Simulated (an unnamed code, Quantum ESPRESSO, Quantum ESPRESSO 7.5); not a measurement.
## Nb2CCl2 MXene, 1 layer: biaxial strain by an ASE script

Aim: band edges, gap and stiffness of Nb2CCl2 MXene, 1 layer under biaxial strain.

Method: plane-wave DFT, PBE, GBRV ultrasoft pseudopotentials (geometry by the unnamed code with PAW datasets; geometry under PBE), in Quantum ESPRESSO 7.5.

## Step 1: Starting point

The cell holds 5 atoms: 2 Cl, 2 Nb and 1 C. Its edges and angles: a = 3.151 Å, b = 3.151 Å, c = 20.905 Å, α = 90.0°, β = 90.0°, γ = 120.0°. It derives from Nb2CCl2. Vacuum lies along c.

Structure file:

```cif
data_structure
_symmetry_space_group_name_H-M 'P 1'
_symmetry_Int_Tables_number 1
_cell_length_a 3.1506
_cell_length_b 3.1506
_cell_length_c 20.9046
_cell_angle_alpha 90.000
_cell_angle_beta 90.000
_cell_angle_gamma 120.000
_cell_volume 179.70
loop_
_atom_site_label
_atom_site_type_symbol
_atom_site_fract_x
_atom_site_fract_y
_atom_site_fract_z
_atom_site_occupancy
Cl1 Cl 0.33333 0.66667 0.35877 1
Nb2 Nb 0.66667 0.33333 0.44053 1
C3 C 0.00000 0.00000 0.50000 1
Nb4 Nb 0.33333 0.66667 0.55947 1
Cl5 Cl 0.66667 0.33333 0.64123 1
```

## Step 2: Geometry from the unnamed code

A relaxation in the unnamed code fixes the structure of this slab for the runs on it.

File input.yaml:

```yaml
crystal:
  lattice:
    - [3.150576, 0.0, 0.0]
    - [-1.575288, 2.7284788526, 0.0]
    - [0.0, 0.0, 20.9046325635]
  atoms:
    - { symbol: Cl, position: [0.3333333333, 0.6666666667, 0.3587721514] }
    - { symbol: Nb, position: [0.6666666667, 0.3333333333, 0.4405331164] }
    - { symbol: C, position: [0.0, 0.0, 0.5] }
    - { symbol: Nb, position: [0.3333333333, 0.6666666667, 0.5594668836] }
    - { symbol: Cl, position: [0.6666666667, 0.3333333333, 0.6412278486] }
kpoints:
  mp_grid: { grid: [12, 12, 1] }
hamiltonian:
  xc: pbe
scf:
  occupations: { method: fermi_dirac, width: 0.05 }
  convergence: { dr2_threshold: 1.0e-08 }
efield:
  axis: 3
  dipole_correction: true
  ramp_position: 0.97
  ramp_width: 0.04
relax:
  f_tol: 0.01
  cell: { fix: [c, alpha, beta] }
output:
  write_potential: true
  write_density: true
  volumetric_format: npy
```

Started as:

```sh
> dft run input.yaml --threads 2 --pin off --max-ram 4096MiB --backend cpu --events-out ev --progress --plain --runs-dir out
```

Numbers of over 12 decimals in the logs are rounded to 6 here.

Output:

```text
Warning: relax.cell: scf.convergence.dr2_threshold = 1e-8 eV is looser than the 5e-10 eV advised for a relaxation that steers and ends on the stress (1e-10 eV for each atom of the cell: 5). What an SCF threshold leaves in a stress goes as its square root, and in the free energy as the threshold itself, and one threshold admits the most on a small cell: [figures from the program's tests cut] Set scf.convergence.dr2_threshold to 5e-10 eV or tighter. The threshold is an SCF's pass mark: one that does not reach it within its budget of iterations ends unconverged, or closes short of it on a stop that the run arms, and scf.convergence.dr2_threshold's page says what that costs each kind of run
Engine: dft, aarch64-unknown-linux-gnu
Pseudopotentials: kind: paw
Pseudopotential: Cl, paw, valence charge 7, recommended cutoff 420 eV (normal), Cl.paw
Pseudopotential: Nb, paw, valence charge 13, recommended cutoff 420 eV (normal), Nb.paw
Pseudopotential: C, paw, valence charge 4, recommended cutoff 420 eV (normal), C.paw
Functional definition: PBE
  parameter kappa = 0.804
  parameter beta = 0.066725
  exchange = pbe_x(kappa = kappa, mu = beta*pi^2/3)
  correlation = pbe_c(beta = beta)
Crystal: 5 atoms, lattice volume = 179.702 Å³
Basis set: ecut = 420 eV, 3489 PW (Γ), exchange–correlation on 48×48×288 points (8 copies of the dense FFT grid, shifted against one another)
Bands: 27, of which v1, the nominal top of the filled ones, is band 22 counted from 1 (21 counted from 0)
Symmetry: 6 space group operations
k-points: 19 of 144 (time reversal used)
Non-local potential: Cl, projectors of the file, l = 0: 2, l = 1: 2, l = 2: 2
Non-local potential: Nb, projectors of the file, l = 0: 3, l = 1: 2, l = 2: 2, l = 3: 1
Non-local potential: C, projectors of the file, l = 0: 2, l = 1: 2, l = 2: 1
PAW form: soft (Blöchl's): semilocal exchange-correlation on the pseudo side does not see the compensation charge
PAW one-centre angular grid: Cl, 110 points (default); XC on 64 Gauss nodes
PAW one-centre angular grid: Nb, 590 points (default); XC on 64 Gauss nodes
PAW one-centre angular grid: C, 110 points (default); XC on 64 Gauss nodes
Initial density: superposition of atomic densities (neutral atoms: chi_scale 0, normalization atom), corrected by the library's trained network
Initial wavefunctions: pseudopotential atomic-orbital guess
Functional: x = pbe(κ = 0.804, μ = 0.219515), c = pbe(β = 0.066725)
SCF iter   1: F=—  HF=-11518.732128 eV  |F-HF|=—  |Δ(HF+E_count)|=         —  Δρ=5.73e-3  dr2=4.61e-1  ethr=1.77e-3  p=0.001 e·Å  D=8.57e-4 V/Å  ΔV_dip=-0.02 eV  dr2_dipole=4.14e-5  V_vac-E_F(+/−)=4.53/4.55 eV  ⟨swp⟩=8.7  Hψ=2907  notcnv=0
efield: sawtooth ramp at fractional position 0.9700 (set: `efield.ramp_position`, or a place that a band, a saddle search or an elastic batch's reference lends), width 0.0400; the density the first Hamiltonian is built on has a dipole p = 0.001 e·Å; the dipole correction subtracts the counter field D = 8.57e-4 V/Å, which shifts the + side's vacuum level by -0.02 eV against the − side's; the planar-averaged density in the ramp window peaks in size at 5.6e-5 e/Å³
preconditioner: auto → LDOS  [metal: Δε(μ)=0.116 eV  Ē_g=8.738 eV  σ=0.050 eV  W_gap=0.46  n_scr=14 (ndim 8)  ℏωp=14.7 eV  f_vac=0.568  D(μ)=2.96/eV (n_scr^D=10)  β→1.0]
SCF iter   2: F=—  HF=-11518.671651 eV  |F-HF|=—  |Δ(HF+E_count)|=   6.05e-2  Δρ=3.57e-3  dr2=2.40e-2  ethr=1.05e-3  p=0.000 e·Å  D=8.32e-5 V/Å  ΔV_dip=-0.00 eV  dr2_dipole=1.58e-7  V_vac-E_F(+/−)=3.44/3.45 eV  ⟨swp⟩=2.4  Hψ=924  notcnv=0  defer=1
SCF iter   3: F=—  HF=-11518.666605 eV  |F-HF|=—  |Δ(HF+E_count)|=   5.05e-3  Δρ=1.62e-3  dr2=1.14e-2  ethr=5.45e-5  p=0.000 e·Å  D=6.98e-5 V/Å  ΔV_dip=-0.00 eV  dr2_dipole=5.21e-7  V_vac-E_F(+/−)=3.55/3.55 eV  ⟨swp⟩=3.2  Hψ=1228  notcnv=0  defer=1
SCF iter   4: F=—  HF=-11518.664772 eV  |F-HF|=—  |Δ(HF+E_count)|=   1.83e-3  Δρ=5.55e-4  dr2=2.01e-3  ethr=2.60e-5  p=0.000 e·Å  D=3.13e-5 V/Å  ΔV_dip=-0.00 eV  dr2_dipole=1.32e-7  V_vac-E_F(+/−)=3.49/3.49 eV  ⟨swp⟩=2.0  Hψ=688  notcnv=0  defer=1
SCF iter   5: F=—  HF=-11518.664540 eV  |F-HF|=—  |Δ(HF+E_count)|=   2.32e-4  Δρ=1.43e-4  dr2=9.73e-5  ethr=4.58e-6  p=0.000 e·Å  D=7.42e-6 V/Å  ΔV_dip=-0.00 eV  dr2_dipole=4.27e-9  V_vac-E_F(+/−)=3.46/3.46 eV  ⟨swp⟩=2.4  Hψ=819  notcnv=0  defer=1
SCF iter   6: F=—  HF=-11518.664529 eV  |F-HF|=—  |Δ(HF+E_count)|=   1.15e-5  Δρ=3.19e-5  dr2=2.35e-6  ethr=2.21e-7  p=0.000 e·Å  D=2.12e-7 V/Å  ΔV_dip=-0.00 eV  dr2_dipole=3.41e-12  V_vac-E_F(+/−)=3.45/3.45 eV  ⟨swp⟩=2.1  Hψ=804  notcnv=0  defer=1
SCF iter   7: F=—  HF=-11518.664507 eV  |F-HF|=—  |Δ(HF+E_count)|=   2.18e-5  Δρ=7.53e-6  dr2=8.07e-8  ethr=5.35e-9  p=-0.000 e·Å  D=-3.25e-8 V/Å  ΔV_dip=0.00 eV  dr2_dipole=1.34e-11  V_vac-E_F(+/−)=3.45/3.45 eV  ⟨swp⟩=2.8  Hψ=1006  notcnv=0  defer=1
SCF iter   8: F=-11518.664507 eV  HF=-11518.664507 eV  |F-HF|=9.51e-9  |Δ(HF+E_count)|=   2.56e-7  Δρ=1.07e-6  dr2=2.23e-9  ethr=2.27e-11  p=0.000 e·Å  D=1.82e-7 V/Å  ΔV_dip=-0.00 eV  dr2_dipole=1.36e-12  V_vac-E_F(+/−)=3.45/3.45 eV  ⟨swp⟩=10.9  Hψ=4160  notcnv=0
SCF 1 converged in 8 iterations: F = -11518.664507 eV  dr2 = 2.23e-9
  greatest PAW one-centre occupation: 0.998 electrons in one spin orbital (limit 2), on the Nb atom at site 1 (counted from 0), in its partial waves of l = 0
relax step   1: F+E_penalty+E_count = -11518.66450706 eV  Δ(F+E_penalty+E_count) = +0.000e0 eV  max|allowed force component| = 3.453e0 eV/Å  Δτ_max = 0.0000 Å  P = +4.463 GPa  Ω = 179.702 Å³  fix = [c, alpha, beta]  reactions: c +1.423 GPa  (8 SCF iters, accepted)
Crystal: 5 atoms, lattice volume = 196.387 Å³
Basis set: ecut = 420 eV, 3909 PW (Γ), exchange–correlation on 48×48×288 points (8 copies of the dense FFT grid, shifted against one another)
Initial density: handed on by an earlier stage of this run
Initial wavefunctions: those handed on with the density
iter 1 solved again at ethr=6.94e-4 eV; its pass at ethr=3.10e-3 eV (dr2=3.05e-1 eV) is discarded
SCF iter   1: F=—  HF=-11519.538241 eV  |F-HF|=—  |Δ(HF+E_count)|=         —  Δρ=1.20e-2  dr2=3.06e-1  ethr=6.94e-4  p=0.000 e·Å  D=9.01e-7 V/Å  ΔV_dip=-0.00 eV  dr2_dipole=1.84e-11  V_vac-E_F(+/−)=3.72/3.72 eV  ⟨swp⟩=1.3  Hψ=3595  notcnv=0
[...]
SCF iter   4: F=—  HF=-11519.569481 eV  |F-HF|=—  |Δ(HF+E_count)|=   1.75e-4  Δρ=8.68e-5  dr2=1.53e-5  ethr=2.17e-6  p=0.000 e·Å  D=3.15e-6 V/Å  ΔV_dip=-0.00 eV  dr2_dipole=1.03e-9  V_vac-E_F(+/−)=4.14/4.14 eV  ⟨swp⟩=2.0  Hψ=796  notcnv=0
SCF iter   5: F=—  HF=-11519.569489 eV  |F-HF|=—  |Δ(HF+E_count)|=   7.55e-6  Δρ=2.55e-5  dr2=1.52e-6  ethr=3.49e-8  p=0.000 e·Å  D=1.69e-7 V/Å  ΔV_dip=-0.00 eV  dr2_dipole=2.90e-11  V_vac-E_F(+/−)=4.14/4.14 eV  ⟨swp⟩=2.9  Hψ=971  notcnv=0
SCF iter   6: F=—  HF=-11519.569465 eV  |F-HF|=—  |Δ(HF+E_count)|=   2.35e-5  Δρ=8.12e-6  dr2=1.28e-7  ethr=3.45e-9  p=0.000 e·Å  D=5.84e-7 V/Å  ΔV_dip=-0.00 eV  dr2_dipole=2.93e-13  V_vac-E_F(+/−)=4.14/4.14 eV  ⟨swp⟩=3.5  Hψ=1147  notcnv=0
SCF iter   7: F=-11519.569466 eV  HF=-11519.569466 eV  |F-HF|=6.69e-8  |Δ(HF+E_count)|=   3.29e-7  Δρ=2.29e-6  dr2=7.75e-9  ethr=2.27e-11  p=0.000 e·Å  D=4.48e-7 V/Å  ΔV_dip=-0.00 eV  dr2_dipole=2.21e-13  V_vac-E_F(+/−)=4.14/4.14 eV  ⟨swp⟩=8.7  Hψ=4099  notcnv=0
SCF 3 converged in 7 iterations: F = -11519.569466 eV  dr2 = 7.75e-9
relax step   3: F+E_penalty+E_count = -11519.56946569 eV  Δ(F+E_penalty+E_count) = -5.960e-2 eV  max|allowed force component| = 1.837e-1 eV/Å  Δτ_max = 0.0336 Å  P = -0.235 GPa  Ω = 200.670 Å³  energy of the carried Pulay correction = -4.199e-3 eV  fix = [c, alpha, beta]  reactions: c -0.261 GPa  (7 SCF iters, accepted)
[...]
relax step   4: F+E_penalty+E_count = -11519.57069180 eV  Δ(F+E_penalty+E_count) = -1.226e-3 eV  max|allowed force component| = 4.122e-3 eV/Å  Δτ_max = 0.0062 Å  P = -0.013 GPa  Ω = 200.507 Å³  energy of the carried Pulay correction = -4.168e-3 eV  fix = [c, alpha, beta]  reactions: c -0.007 GPa  (6 SCF iters, accepted)
Initial wavefunctions: pseudopotential atomic-orbital guess (no wavefunctions were taken with the density)
iter 1 solved again at ethr=5.99e-8 eV; its pass at ethr=3.10e-3 eV (dr2=2.64e-5 eV) is discarded
SCF iter   1: F=—  HF=-11519.577796 eV  |F-HF|=—  |Δ(HF+E_count)|=         —  Δρ=2.21e-4  dr2=1.97e-5  ethr=5.99e-8  p=0.000 e·Å  D=4.38e-7 V/Å  ΔV_dip=-0.00 eV  dr2_dipole=3.52e-12  V_vac-E_F(+/−)=4.16/4.16 eV  ⟨swp⟩=4.3  Hψ=4677  notcnv=0
efield: sawtooth ramp at fractional position 0.9700 (set: `efield.ramp_position`, or a place that a band, a saddle search or an elastic batch's reference lends), width 0.0400; the density the first Hamiltonian is built on has a dipole p = 0.000 e·Å; the dipole correction subtracts the counter field D = 4.38e-7 V/Å, which shifts the + side's vacuum level by -0.00 eV against the − side's; the planar-averaged density in the ramp window peaks in size at 3.7e-7 e/Å³
preconditioner: auto → LDOS  [insulator: Δε(μ)=0.185 eV  Ē_g=8.487 eV  σ=0.050 eV  W_gap=0.59  n_scr=14 (ndim 8)  ℏωp=13.9 eV  f_vac=0.580  D(μ)=1.42/eV (n_scr^D=6)  ε∞_Penn≈3.7  β→1.0]
SCF iter   2: F=—  HF=-11519.577957 eV  |F-HF|=—  |Δ(HF+E_count)|=   1.61e-4  Δρ=8.97e-5  dr2=2.21e-5  ethr=4.48e-8  p=0.000 e·Å  D=2.05e-6 V/Å  ΔV_dip=-0.00 eV  dr2_dipole=4.30e-10  V_vac-E_F(+/−)=4.16/4.16 eV  ⟨swp⟩=2.3  Hψ=876  notcnv=0
SCF iter   3: F=—  HF=-11519.577956 eV  |F-HF|=—  |Δ(HF+E_count)|=   1.91e-6  Δρ=3.25e-5  dr2=3.73e-6  ethr=4.48e-8  p=0.000 e·Å  D=3.71e-7 V/Å  ΔV_dip=-0.00 eV  dr2_dipole=3.24e-13  V_vac-E_F(+/−)=4.16/4.16 eV  ⟨swp⟩=2.0  Hψ=745  notcnv=0
SCF iter   4: F=—  HF=-11519.577928 eV  |F-HF|=—  |Δ(HF+E_count)|=   2.76e-5  Δρ=7.73e-6  dr2=1.66e-7  ethr=8.49e-9  p=0.000 e·Å  D=8.26e-9 V/Å  ΔV_dip=-0.00 eV  dr2_dipole=2.01e-11  V_vac-E_F(+/−)=4.16/4.16 eV  ⟨swp⟩=2.0  Hψ=741  notcnv=0
SCF iter   5: F=-11519.577928 eV  HF=-11519.577928 eV  |F-HF|=1.77e-9  |Δ(HF+E_count)|=   1.54e-8  Δρ=1.17e-6  dr2=4.18e-9  ethr=2.27e-11  p=0.000 e·Å  D=3.22e-7 V/Å  ΔV_dip=-0.00 eV  dr2_dipole=1.21e-14  V_vac-E_F(+/−)=4.16/4.16 eV  ⟨swp⟩=10.6  Hψ=4429  notcnv=0
SCF 5 converged in 5 iterations: F = -11519.577928 eV  dr2 = 4.18e-9
relax step   5: F+E_penalty+E_count = -11519.57792787 eV  Δ(F+E_penalty+E_count) = -7.236e-3 eV  max|allowed force component| = 4.514e-3 eV/Å  Δτ_max = 0.0000 Å  P = +0.026 GPa  Ω = 200.507 Å³  fix = [c, alpha, beta]  reactions: c +0.010 GPa  stress off target by 3.37e-2 GPa on what of the cell is left free  SCF on the basis re-selected at this cell (its energy is not comparable with the rows above)  (5 SCF iters)
basis re-selected at this cell: Δ(F+E_penalty+E_count) = -7.236e-3 eV, ΔP = +0.039 GPa vs the last step (what re-selecting the basis moved, of the pressure what is left beyond the Pulay correction that the steps carried, after the strain that the cell walked since its last selection, with what the two solves' SCF thresholds leave and, on support functions, any second-order correction that the steps lacked; it is no m [...]
SCF converged after 5 iterations
Free energy (F): -11519.577928 eV
Harris-Foulkes:  -11519.577928 eV  (|F-HF|=1.77e-9)
Internal energy: -11519.566397 eV  (E = F + TS)
E sigma→0 (E₀):  -11519.572162 eV
Entropy (-TS):   -0.011531 eV (-2.306 meV/atom)
Fermi energy:    2.761177 eV
Dipole field:    D = 0.000000 V/Å  (p = 0.000000 e·Å, saw-weighted, corrected)
Work function:   Φ+ = 4.1574 eV   Φ− = 4.1574 eV
Levels:          The Fermi level and band energies are counted from a zero that moves with the ramp; work functions are not
--- Per-component energies (eV) ---
  E_band       = -680.023622
  E_kinetic    = 1201.285421
  E_local      = -32237.027952  (includes V_loc(G=0)·N_el)
  E_nonlocal   = 321.720201
  E_hartree    = 15489.546332
  E_xc         = -614.719642
  E_vxc        = -731.469678  (∫ρ·V_xc dr)
  E_paw        = -7563.414050  (= ΣΔE_a)
  E_vpaw       = -213.624691  (= ΣTr[D̂ρ^β])
  E_aug_tail   = 0.000198  (compensation charges beyond the density's cutoff)
  E_efield     = 0.000000  (sawtooth field / dipole correction)
  E_vefield    = -0.000002  (∫n·V_field dr)
  E_ewald      = 11883.043096
  E_smearing   = -0.011531  (= −TS)
  E_closure    = -0.000000  (closes the sum)
  Σ components = -11519.577928   (vs F -11519.577928, Δ=0.00e0)
--- Forces (eV/Å), atoms counted from 1 ---
  atom   1  Cl     0.00000000     0.00000000    -0.00380262
  atom   2  Nb    -0.00000000    -0.00000000     0.00451374
  atom   3  C      0.00000000     0.00000000    -0.00000001
  atom   4  Nb     0.00000000     0.00000000    -0.00451418
  atom   5  Cl    -0.00000000    -0.00000000     0.00380272
  max |Σ_I F_I| component: 3.63e-7 eV/Å
--- Stress (GPa, compression-positive) ---
        0.033679       0.000000      -0.000000
        0.000000       0.033679       0.000000
       -0.000000       0.000000       0.009617
  P = ⅓ Tr σ = 0.0257 GPa (0.257 kbar)
--- Band table (eV; the first three rows and the last of 19) ---
  k-point 0: bands = [... 18 lower, -0.4592, -0.4592, 1.0530, 1.0530, 2.4303, 3.7113, 3.7113, 4.2442, ... 1 higher]
  k-point 1: bands = [... 18 lower, -0.8795, -0.6110, 0.9758, 1.2288, 2.4470, 3.5084, 3.7329, 4.2230, ... 1 higher]
  k-point 2: bands = [... 18 lower, -1.4813, -0.8812, 0.6315, 1.6408, 2.4956, 3.3441, 3.8085, 4.3005, ... 1 higher]
  k-point 18: bands = [... 18 lower, -1.9902, -1.2227, 1.8911, 2.1714, 2.1714, 4.4738, 4.5476, 4.5476, ... 1 higher]
--- Relaxed structure (4 steps of the walk, 4 accepted, 1 SCFs on fresh bases) ---
  F+E_penalty+E_count = -11519.57792787 eV   max|allowed force component| = 4.514e-3 eV/Å   (the final SCF, on the basis selected at the relaxed cell)
  cell:  # Å, volume = 200.5071 Å³
    - [3.327961, 0.0, 0]
    - [-1.663981, 2.882099, 0]
    - [0, 0, 20.9046325635]
  atoms:
    - { symbol: Cl, position: [0.333333, 0.666667, 0.362514] }
    - { symbol: Nb, position: [0.666667, 0.333333, 0.448526] }
    - { symbol: C, position: [0, 0, 0.500000] }
    - { symbol: Nb, position: [0.333333, 0.666667, 0.551474] }
    - { symbol: Cl, position: [0.666667, 0.333333, 0.637486] }
```

Elapsed: 17 s, on 2 threads of Arm Neoverse V2, shared host; peak memory 0.45 GiB; 33 s of CPU time.

The steps of the relaxation:

| step | energy less that of the first step (eV) | largest force component (eV/Å) | pressure (GPa) | volume (Å³) |
| --- | --- | --- | --- | --- |
| 1 | 0.0000 | 3.4531 | 4.46 | 179.70 |
| 2 | -0.8454 | 1.2587 | 1.80 | 196.39 |
| 3 | -0.9050 | 0.1837 | -0.24 | 200.67 |
| 4 | -0.9062 | 0.0041 | -0.01 | 200.51 |
| 5* | -0.9134 | 0.0045 | 0.03 | 200.51 |

Relaxation steps marked * repeat the geometry before them on a plane-wave basis chosen anew for their cell, so energy and pressure can jump there.

Forces are held to the 6 operations that the run works with; a distortion that breaks them can't arise in this run.

| cell as run | before | after | change |
| --- | --- | --- | --- |
| a (Å) | 3.151 | 3.328 | +5.6 % |
| b (Å) | 3.151 | 3.328 | +5.6 % |

The atoms that moved most (Å, along periodic axes as changes of fractional coordinates times the final cell, across vacuum about the mean position):

| atom | dx | dy | dz | length |
| --- | --- | --- | --- | --- |
| Nb4 | 0.000 | 0.000 | -0.167 | 0.167 |
| Nb2 | 0.000 | 0.000 | 0.167 | 0.167 |
| Cl1 | 0.000 | 0.000 | 0.078 | 0.078 |
| Cl5 | 0.000 | 0.000 | -0.078 | 0.078 |

Final coordinates:

```xyz
5
Lattice="3.3280 0.0000 0.0000 -1.6640 2.8821 0.0000 0.0000 0.0000 20.9046" Properties=species:S:1:pos:R:3
Cl    0.0000    1.9214    7.5782
Nb    1.6640    0.9607    9.3763
C     0.0000    0.0000   10.4523
Nb    0.0000    1.9214   11.5284
Cl    1.6640    0.9607   13.3264
```

Numbers from this step:

```
free energy                     : -11519.5779 eV
energy at zero smearing         : -11519.5722 eV
smearing term TS                : 0.01153 eV
Fermi energy                    : 2.761 eV
symmetry operations             : 6
work function of the upper face : 4.157 eV
work function of the lower face : 4.157 eV
dipole along the normal         : 1.93e-7 e·Å
```

(Continued in part 2 of 2.)

[Logs are printed without paths, hosts, clocks, repeated set-up lines and the standing remarks that a program may print on its own settings, such as how far it seeks lower states.]

[Hosts, paths, dates, database ids (printed as entryN), source tags and the programs' standing remarks are cut or masked in the printed files.]

[Maps of the electrostatic potential energy from the unnamed code leave out the sawtooth potential of an applied field or a dipole correction, so their vacuum need not be flat; planar profiles and work functions include it.]
